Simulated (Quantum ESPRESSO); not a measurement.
# Carriers in GeBr2 (invented, CdI2 type)

How do electrons and holes move in GeBr2 (invented, CdI2 type)? Find the band edges, their curvature and the transport coefficients against doping.

Calculated with Quantum ESPRESSO 7.5; DFT LDA, scalar-relativistic, plane waves, PseudoDojo norm-conserving pseudopotentials.

This is a report of a sequence of runs, with most program output left out.

**1. Set-up**

The structure is trigonal, space group P-3m1 (No. 164). Conventional cell: a = 3.804 Å, b = 3.804 Å, c = 6.406 Å, α = 90.00°, β = 90.00°, γ = 120.00°. Nearest to Ge lie 6 Br at 2.69 Å. Br has 3 Ge at 2.69 Å nearest. Farther neighbours and most contacts between anions are not listed.

Structure file:

```cif
data_structure
_symmetry_space_group_name_H-M 'P 1'
_symmetry_Int_Tables_number 1
_cell_length_a 3.8042
_cell_length_b 3.8042
_cell_length_c 6.4061
_cell_angle_alpha 90.000
_cell_angle_beta 90.000
_cell_angle_gamma 120.000
_cell_volume 80.29
loop_
_atom_site_label
_atom_site_type_symbol
_atom_site_fract_x
_atom_site_fract_y
_atom_site_fract_z
_atom_site_occupancy
Ge1 Ge 0.00000 0.00000 0.00000 1
Br2 Br 0.33333 0.66667 0.24244 1
Br3 Br 0.66667 0.33333 0.75757 1
```

**2. A first look on a coarse mesh**

A coarse mesh with broad smearing shows cheaply whether there is a gap and how far the cell is from rest. The later settings follow from it.

probe.in reads:

```
&CONTROL
  calculation = 'scf'
  prefix      = 'x'
  outdir      = './tmp'
  pseudo_dir  = './pseudo'
  tprnfor     = .true.
  tstress     = .true.
  verbosity   = 'high'
/
&SYSTEM
  ibrav       = 0
  nat         = 3
  ntyp        = 2
  ecutwfc     = 78.0
  occupations = 'smearing'
  smearing    = 'gaussian'
  degauss     = 0.01
/
&ELECTRONS
  conv_thr         = 1.0d-07
  mixing_beta      = 0.7
  electron_maxstep = 100
/
ATOMIC_SPECIES
 Ge     72.6300  Ge.upf
 Br     79.9040  Br.upf
CELL_PARAMETERS angstrom
     3.804231260    0.000000000    0.000000000
    -1.902115630    3.294560913    0.000000000
     0.000000000    0.000000000    6.406140000
ATOMIC_POSITIONS crystal
 Ge     0.000000000   0.000000000   0.000000000
 Br     0.333333333   0.666666667   0.242435000
 Br     0.666666667   0.333333333   0.757565000
K_POINTS automatic
 6 6 4 0 0 0
```

Run with:

```bash
OMP_NUM_THREADS=1 mpirun -n 4 pw.x -nk 4 -in probe.in > probe.out
```

Wall time 9.1 s (4 MPI ranks of Arm Neoverse V2, shared host); peak memory 0.09 GiB.

Numbers from this step:

```
free energy                  : -3288.6711 eV
energy per atom              : -1096.2237 eV
volume per atom              : 26.76 Å³
pressure                     : 3.787 GPa
gap on the ground-state mesh : 1.886 eV
```

Force by atom:

```tsv
atom	x (eV/Å)	y (eV/Å)	z (eV/Å)	size
Ge1	0.000	0.000	0.000	0.000
Br2	0.000	0.000	0.656	0.656
Br3	0.000	0.000	-0.656	0.656
```

The cell starts compressed (3.8 GPa), and the mesh shows a gap of 1.89 eV.

**3. Relaxing the structure**

Gaps and masses hang on the geometry, which is therefore relaxed at this level first.

relax.in reads:

```
&CONTROL
  calculation   = 'vc-relax'
  prefix        = 'x'
  outdir        = './tmp'
  pseudo_dir    = './pseudo'
  tprnfor       = .true.
  tstress       = .true.
  forc_conv_thr = 2.0d-05
  etot_conv_thr = 1.0d-07
  nstep         = 40
/
&SYSTEM
  ibrav       = 0
  nat         = 3
  ntyp        = 2
  ecutwfc     = 78.0
  occupations = 'fixed'
  nbnd        = 16
/
&ELECTRONS
  conv_thr         = 1.0d-11
  mixing_beta      = 0.7
  electron_maxstep = 100
/
&IONS
/
&CELL
  press_conv_thr = 0.1
/
ATOMIC_SPECIES
 Ge     72.6300  Ge.upf
 Br     79.9040  Br.upf
CELL_PARAMETERS angstrom
     3.804231260    0.000000000    0.000000000
    -1.902115630    3.294560913    0.000000000
     0.000000000    0.000000000    6.406140000
ATOMIC_POSITIONS crystal
 Ge     0.000000000   0.000000000   0.000000000
 Br     0.333333333   0.666666667   0.242435000
 Br     0.666666667   0.333333333   0.757565000
K_POINTS automatic
 9 9 4 0 0 0
```

Run with:

```bash
OMP_NUM_THREADS=1 mpirun -n 4 pw.x -nk 4 -in relax.in > relax.out
```

It took 5.5 min on 4 MPI ranks; peak memory 0.11 GiB.

Step by step:

```tsv
step	energy less that of the first step (eV)	largest force (eV/Å)	volume (Å³)
1	0.0000	0.6513	80.29
2	-0.0444	0.4339	81.84
3	-0.0721	0.2165	83.50
4	-0.0805	0.0453	84.88
5	-0.0812	0.0288	84.98
6	-0.0820	0.0200	85.00
7	-0.0831	0.0141	84.97
8	-0.0846	0.0102	84.88
9	-0.0867	0.0087	84.69
10	-0.0895	0.0101	84.35
11	-0.0927	0.0158	83.78
12	-0.0953	0.0274	82.79
13	-0.0958	0.0353	82.36
14	-0.0963	0.0447	81.97
15	-0.0970	0.0554	81.44
16	-0.0974	0.0505	81.25
17	-0.0977	0.0315	81.17
18	-0.0978	0.0105	81.16
19	-0.0979	0.0005	81.17
20	-0.0979	0.0003	81.17
21	-0.0979	0.0000	81.17
22	-0.0985	0.0001	81.17
```

```tsv
conventional cell, symmetrised	before	after	change
a (Å)	3.804	3.916	+2.9 %
b (Å)	3.804	3.916	+2.9 %
c (Å)	6.406	6.113	-4.6 %
volume (Å³/atom)	26.76	27.06	+1.1 %
```

The atoms that moved most (Å, as changes of fractional coordinates times the final cell):

```tsv
atom	dx	dy	dz	length
Br3	0.000	0.000	-0.116	0.116
Br2	0.000	0.000	0.116	0.116
```

The relaxed structure:

```cif
data_structure
_symmetry_space_group_name_H-M 'P 1'
_symmetry_Int_Tables_number 1
_cell_length_a 3.9157
_cell_length_b 3.9157
_cell_length_c 6.1129
_cell_angle_alpha 90.000
_cell_angle_beta 90.000
_cell_angle_gamma 120.000
_cell_volume 81.17
loop_
_atom_site_label
_atom_site_type_symbol
_atom_site_fract_x
_atom_site_fract_y
_atom_site_fract_z
_atom_site_occupancy
Ge1 Ge 0.00000 0.00000 0.00000 1
Br2 Br 0.33333 0.66667 0.26146 1
Br3 Br 0.66667 0.33333 0.73854 1
```

This step gave:

| Item | Value |
| --- | --- |
| free energy | -3288.7718 eV |
| energy per atom | -1096.2573 eV |
| volume per atom | 27.06 Å³ |
| pressure | 0.03567 GPa |
| gap on the ground-state mesh | 1.853 eV |

The relaxation ends with a largest force of 6.7e-5 eV/Å.

**4. Ground state**

The self-consistent density of the unstrained cell, on which its band runs build.

scf.in reads:

```
&CONTROL
  calculation = 'scf'
  prefix      = 'x'
  outdir      = './tmp'
  pseudo_dir  = './pseudo'
  tprnfor     = .true.
  tstress     = .true.
/
&SYSTEM
  ibrav       = 0
  nat         = 3
  ntyp        = 2
  ecutwfc     = 78.0
  occupations = 'fixed'
  nbnd        = 16
/
&ELECTRONS
  conv_thr         = 1.0d-12
  mixing_beta      = 0.7
  electron_maxstep = 100
/
ATOMIC_SPECIES
 Ge     72.6300  Ge.upf
 Br     79.9040  Br.upf
CELL_PARAMETERS angstrom
     3.915731588    0.000000000    0.000000000
    -1.957865794    3.391123029    0.000000000
     0.000000000    0.000000000    6.112872137
ATOMIC_POSITIONS crystal
 Ge     0.000000000   0.000000000   0.000000000
 Br     0.333333333   0.666666667   0.261460147
 Br     0.666666667   0.333333333   0.738539853
K_POINTS automatic
 9 9 4 0 0 0
```

Run with:

```bash
OMP_NUM_THREADS=1 mpirun -n 4 pw.x -nk 4 -in scf.in > scf.out
```

Wall time 24 s (4 MPI ranks); peak memory 0.11 GiB.

At this level the gap is 1.85 eV on the k-mesh of the self-consistent run, which can miss the band edges.

**5. Bands over the whole zone**

Transport needs the bands over the whole zone. They are solved at fixed density on 18×18×8 points, with empty bands.

nscf.in, as its differences from scf.in of step 4:

```diff
@@ -1,3 +1,4 @@
 &CONTROL
-  calculation = 'scf'
+  verbosity = 'high'
+  calculation = 'nscf'
   prefix      = 'x'
@@ -5,6 +6,5 @@
   pseudo_dir  = './pseudo'
-  tprnfor     = .true.
-  tstress     = .true.
 /
 &SYSTEM
+  nbnd = 23
   ibrav       = 0
@@ -14,5 +14,6 @@
   occupations = 'fixed'
-  nbnd        = 16
 /
 &ELECTRONS
+  diago_full_acc = .true.
+  diago_thr_init = 1.0d-9
   conv_thr         = 1.0d-12
@@ -33,2 +34,2 @@
 K_POINTS automatic
- 9 9 4 0 0 0
+ 18 18 8 0 0 0
```

Run with:

```bash
OMP_NUM_THREADS=1 mpirun -n 4 pw.x -nk 4 -in nscf.in > nscf.out
```

The job ended after 86 s (4 MPI ranks; peak memory 0.08 GiB; 5.7 min of CPU time).

This step gave:

```
gap on the band mesh : 1.853 eV
```

**6. Bands along a path**

The levels are followed along a path through the zone.

A path through the symmetry points, for the eye.

bands.in, as its differences from nscf.in of step 5:

```diff
@@ -2,3 +2,3 @@
   verbosity = 'high'
-  calculation = 'nscf'
+  calculation = 'bands'
   prefix      = 'x'
@@ -33,3 +33,12 @@
  Br     0.666666667   0.333333333   0.738539853
-K_POINTS automatic
- 18 18 8 0 0 0
+K_POINTS crystal
+ 75
+   0.000000000  0.000000000  0.000000000 1
+   0.062500000  0.000000000  0.000000000 1
+   0.125000000  0.000000000  0.000000000 1
+   0.187500000  0.000000000  0.000000000 1
+   0.250000000  0.000000000  0.000000000 1
+   0.312500000  0.000000000  0.000000000 1
+   0.375000000  0.000000000  0.000000000 1
+   0.437500000  0.000000000  0.000000000 1
+      [... 67 more points cut here ...]
```

Run with:

```bash
OMP_NUM_THREADS=1 mpirun -n 4 pw.x -nk 4 -in bands.in > bands.out
```

The job ended after 25 s (4 MPI ranks; peak memory 0.08 GiB; 99 s of CPU time).

The electronic bands at the labelled points (eV, zero at the Fermi or highest occupied level of the dense run; v1 is the highest filled band, c1 the lowest empty one):

```tsv
point	v4	v3	v2	v1	c1	c2	c3	c4
Γ	-1.73	-1.73	-1.45	-1.42	2.20	3.38	3.38	7.35
halfway	-2.65	-1.55	-1.49	-0.26	2.64	3.72	3.81	6.36
M	-3.12	-2.48	-1.61	-0.66	2.70	3.81	4.94	5.28
halfway	-3.46	-2.45	-2.29	-0.67	3.62	4.06	4.88	5.95
K	-3.54	-2.64	-2.64	-0.82	4.44	4.44	4.81	7.15
halfway	-2.28	-2.27	-1.53	-0.26	3.25	3.56	3.95	6.82
Γ	-1.73	-1.73	-1.45	-1.42	2.20	3.38	3.38	7.35
halfway	-1.83	-1.62	-1.62	-0.46	2.04	3.28	3.28	7.43
A	-1.87	-1.56	-1.56	0.00	1.85	3.17	3.17	7.23
halfway	-2.45	-2.34	-1.78	-0.51	3.07	3.88	4.13	6.61
L	-2.76	-2.13	-2.02	-1.06	3.15	3.80	4.31	6.12
halfway	-3.35	-1.80	-1.71	-0.49	3.33	3.73	4.11	6.91
H	-3.97	-1.62	-1.62	-0.05	3.33	3.33	4.35	7.93
halfway	-2.75	-2.05	-1.93	-0.26	3.13	3.95	4.19	6.79
A	-1.87	-1.56	-1.56	0.00	1.85	3.17	3.17	7.23
jump to L	-2.76	-2.13	-2.02	-1.06	3.15	3.80	4.31	6.12
halfway	-3.02	-2.03	-1.80	-1.04	3.00	4.05	4.28	5.70
M	-3.12	-2.48	-1.61	-0.66	2.70	3.81	4.94	5.28
jump to H	-3.97	-1.62	-1.62	-0.05	3.33	3.33	4.35	7.93
halfway	-3.77	-2.10	-2.10	-0.43	3.88	3.88	4.59	7.43
K	-3.54	-2.64	-2.64	-0.82	4.44	4.44	4.81	7.15
```

On this path the gap is direct, 1.85 eV, with the valence top at A and the conduction bottom at A.

**7. Locating the extrema**

An extremum need not lie on a mesh point. Small steps around each candidate give slope and curvature, and a Newton step moves towards the true extremum.

bands.in: that of step 6 with these lines changed.

```diff
@@ -34,11 +34,21 @@
 K_POINTS crystal
- 75
-   0.000000000  0.000000000  0.000000000 1
-   0.062500000  0.000000000  0.000000000 1
-   0.125000000  0.000000000  0.000000000 1
-   0.187500000  0.000000000  0.000000000 1
-   0.250000000  0.000000000  0.000000000 1
-   0.312500000  0.000000000  0.000000000 1
-   0.375000000  0.000000000  0.000000000 1
-   0.437500000  0.000000000  0.000000000 1
-      [... 67 more points cut here ...]
+ 19
+   0.000000000  0.222222222 -0.125000000 1
+   0.032075015  0.206184715 -0.125000000 1
+   0.000000000  0.250000000 -0.125000000 1
+   0.000000000  0.222222222 -0.074927501 1
+   0.022680461  0.230523847 -0.125000000 1
+   0.022680461  0.191240137 -0.125000000 1
+   0.022680461  0.210881992 -0.089593397 1
+   0.022680461  0.210881992 -0.160406603 1
+   0.000000000  0.241864077 -0.089593397 1
+   0.000000000  0.241864077 -0.160406603 1
+  -0.032075015  0.238259730 -0.125000000 1
+   0.000000000  0.194444444 -0.125000000 1
+   0.000000000  0.222222222 -0.175072499 1
+  -0.022680461  0.213920597 -0.125000000 1
+  -0.022680461  0.253204308 -0.125000000 1
+  -0.022680461  0.233562453 -0.160406603 1
+  -0.022680461  0.233562453 -0.089593397 1
+   0.000000000  0.202580367 -0.160406603 1
+   0.000000000  0.202580367 -0.089593397 1
```

It took 6.2 s on 4 MPI ranks; peak memory 0.08 GiB.

**8. Locating the extrema**

bands.in reads:

```
&CONTROL
  verbosity = 'high'
  calculation = 'bands'
  prefix      = 'x'
  outdir      = './tmp'
  pseudo_dir  = './pseudo'
/
&SYSTEM
  nbnd = 23
  ibrav       = 0
  nat         = 3
  ntyp        = 2
  ecutwfc     = 78.0
  occupations = 'fixed'
/
&ELECTRONS
  diago_full_acc = .true.
  diago_thr_init = 1.0d-9
  conv_thr         = 1.0d-12
  mixing_beta      = 0.7
  electron_maxstep = 100
/
ATOMIC_SPECIES
 Ge     72.6300  Ge.upf
 Br     79.9040  Br.upf
CELL_PARAMETERS angstrom
     3.915731588    0.000000000    0.000000000
    -1.957865794    3.391123029    0.000000000
     0.000000000    0.000000000    6.112872137
ATOMIC_POSITIONS crystal
 Ge     0.000000000   0.000000000   0.000000000
 Br     0.333333333   0.666666667   0.261460147
 Br     0.666666667   0.333333333   0.738539853
K_POINTS crystal
 19
   0.000000000  0.214740446 -0.153904006 1
   0.010691672  0.209394610 -0.153904006 1
   0.000000000  0.223999705 -0.153904006 1
   0.000000000  0.214740446 -0.137213173 1
   0.007560154  0.217507654 -0.153904006 1
   0.007560154  0.204413084 -0.153904006 1
   0.007560154  0.210960369 -0.142101804 1
   0.007560154  0.210960369 -0.165706207 1
   0.000000000  0.221287731 -0.142101804 1
   0.000000000  0.221287731 -0.165706207 1
  -0.010691672  0.220086282 -0.153904006 1
   0.000000000  0.205481187 -0.153904006 1
   0.000000000  0.214740446 -0.170594839 1
  -0.007560154  0.211973238 -0.153904006 1
  -0.007560154  0.225067808 -0.153904006 1
  -0.007560154  0.218520523 -0.165706207 1
  -0.007560154  0.218520523 -0.142101804 1
   0.000000000  0.208193161 -0.165706207 1
   0.000000000  0.208193161 -0.142101804 1
```

Elapsed: 6.2 s, on 4 MPI ranks; peak memory 0.08 GiB.

**9. Effective masses**

Central differences along 13 directions give the curvature at each extremum. Two step lengths are used, which the caption names.

bands.in reads:

```
&CONTROL
  verbosity = 'high'
  calculation = 'bands'
  prefix      = 'x'
  outdir      = './tmp'
  pseudo_dir  = './pseudo'
/
&SYSTEM
  nbnd = 23
  ibrav       = 0
  nat         = 3
  ntyp        = 2
  ecutwfc     = 78.0
  occupations = 'fixed'
/
&ELECTRONS
  diago_full_acc = .true.
  diago_thr_init = 1.0d-9
  conv_thr         = 1.0d-12
  mixing_beta      = 0.7
  electron_maxstep = 100
/
ATOMIC_SPECIES
 Ge     72.6300  Ge.upf
 Br     79.9040  Br.upf
CELL_PARAMETERS angstrom
     3.915731588    0.000000000    0.000000000
    -1.957865794    3.391123029    0.000000000
     0.000000000    0.000000000    6.112872137
ATOMIC_POSITIONS crystal
 Ge     0.000000000   0.000000000   0.000000000
 Br     0.333333333   0.666666667   0.261460147
 Br     0.666666667   0.333333333   0.738539853
K_POINTS crystal
 265
   0.000000000  0.000000000 -0.500000000 1
   0.024928322 -0.012464161 -0.500000000 1
   0.000000000  0.021588560 -0.500000000 1
   0.000000000  0.000000000 -0.461084247 1
   0.017626985  0.006451924 -0.500000000 1
   0.017626985 -0.024078910 -0.500000000 1
   0.017626985 -0.008813493 -0.472482407 1
   0.017626985 -0.008813493 -0.527517593 1
      [... 257 more points cut here ...]
```

It took 80 s on 4 MPI ranks; peak memory 0.08 GiB.

This step gave:

```yaml
gap: 1.853 eV
least_direct_gap_at_the_extrema: 1.853 eV
```

Principal masses from central differences at 0.008 and 0.03 1/Å; none where several bands meet, where no mass tensor could be fitted or where the gap at the point is too small for a parabola; 0.04 and 0.08 1/Å away from Γ, extrapolated to zero step, since the plane-wave count jumps with k. Band extrema:

```tsv
band	point	k1	k2	k3	valleys in the zone	degeneracy	E - E_VBM (eV)	direct gap there (eV)	m1 (m_e)	m2 (m_e)	m3 (m_e)	DOS mass of one valley (m_e)	conductivity mass (m_e)	non-parabolicity (1/eV)
conduction	A	0	0	-0.5	1	1	1.853	1.853	0.234	0.234	0.957	0.374	0.312	-
conduction	(0,0.21,-0.16)	0	0.2133	-0.1554	6	1	2.453	2.505	0.228	0.487	1.16	0.504	0.41	-
conduction	M	0	0.5	0	3	1	2.701	3.356	0.225	0.577	52.9	1.9	0.484	-
valence	A	0	0	-0.5	1	1	0	1.853	0.481	3.97	3.98	1.96	1.16	-
valence	H	0.3333	0.3333	-0.5	2	1	-0.0516	3.383	0.535	0.799	0.799	0.699	0.686	-
```

Cartesian directions of the cell. Directional masses, by row:

```tsv
band	point	branch from the edge	offset from the edge (eV)	m along 100 (m_e)	m along 010 (m_e)	m along 001 (m_e)	m along 110 (m_e)	m along 101 (m_e)	m along 011 (m_e)	m along 111 (m_e)
conduction	A	1	0	0.234	0.234	0.957	0.234	0.376	0.376	0.312
conduction	(0,0.21,-0.16)	1	0	0.228	0.914	0.548	0.364	0.322	1.01	0.471
conduction	M	1	0	0.225	7.33	0.619	0.437	0.33	2.26	0.563
valence	A	1	0	3.96	3.97	0.48	3.96	0.858	0.859	1.16
valence	H	1	0	0.799	0.799	0.534	0.799	0.641	0.641	0.686
```

The refined gap is 1.853 eV, within a few meV of the value on the ground-state mesh.

(Part 1 of 2 ends here.)

[Launcher and loader lines and one remark on files are left out of these logs.]

[Logs are printed without paths, hosts, clocks, repeated set-up lines and the standing remarks that a program may print on its own settings, such as how far it seeks lower states.]

[Hosts, paths, dates, database ids (printed as entryN), source tags and the programs' standing remarks are cut or masked in the printed files.]
